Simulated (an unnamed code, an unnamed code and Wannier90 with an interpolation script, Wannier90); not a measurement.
An input for the unnamed code (GaN (honeycomb monolayer)):

```yaml
crystal:
  lattice:
    - [3.2121514813, 0.0, 0.0]
    - [-1.6060757406, 2.7818047836, 0.0]
    - [0.0, 0.0, 23.2]
  atoms:
    - { symbol: Ga, position: [0.3333333333, 0.6666666667, 0.4999999355] }
    - { symbol: "N", position: [0.6666666667, 0.3333333333, 0.5000000645] }
  periodic: [true, true, false]
kpoints:
  mp_grid: { grid: [12, 12, 1] }
hamiltonian:
  xc: pbe
scf:
  occupations: { method: fixed }
gw:
  n_empty_bands: 336
  ecut_chi: 80.0
  qp_bands: [v3, c2]
  screening: { model: contour_deformation }
```

```sh
dft run input.yaml --threads 12 --pin off --max-ram 22118MiB --backend cpu --events-out ev --progress --plain --runs-dir out
```

**Question.** Estimate wall time and host memory on 12 threads of Arm Neoverse V2, shared host.

It took 5.6 min; on shared hardware allow 2.8 min to 11 min. Peak host memory was 5.6 GiB. The sizes that set the cost: 4085 plane waves a state, 19 irreducible k points, 345 bands summed, 339 plane waves in the screening and 6 SCF cycles.

The screening grows as filled bands × empty bands × pairs of k points, times the square of the screening basis for the matrix.

[Paths, hosts, dates, memory and timing lines, banners, echoed tables and standing remarks are left out of the program output.]

[Logs are printed without paths, hosts, clocks, repeated set-up lines and the standing remarks that a program may print on its own settings, such as how far it seeks lower states.]

[Runs of the session that timed out or met a known fault of the program may be left out.]

[Hosts, paths, dates, database ids (printed as entryN), source tags and the programs' standing remarks are cut or masked in the printed files.]
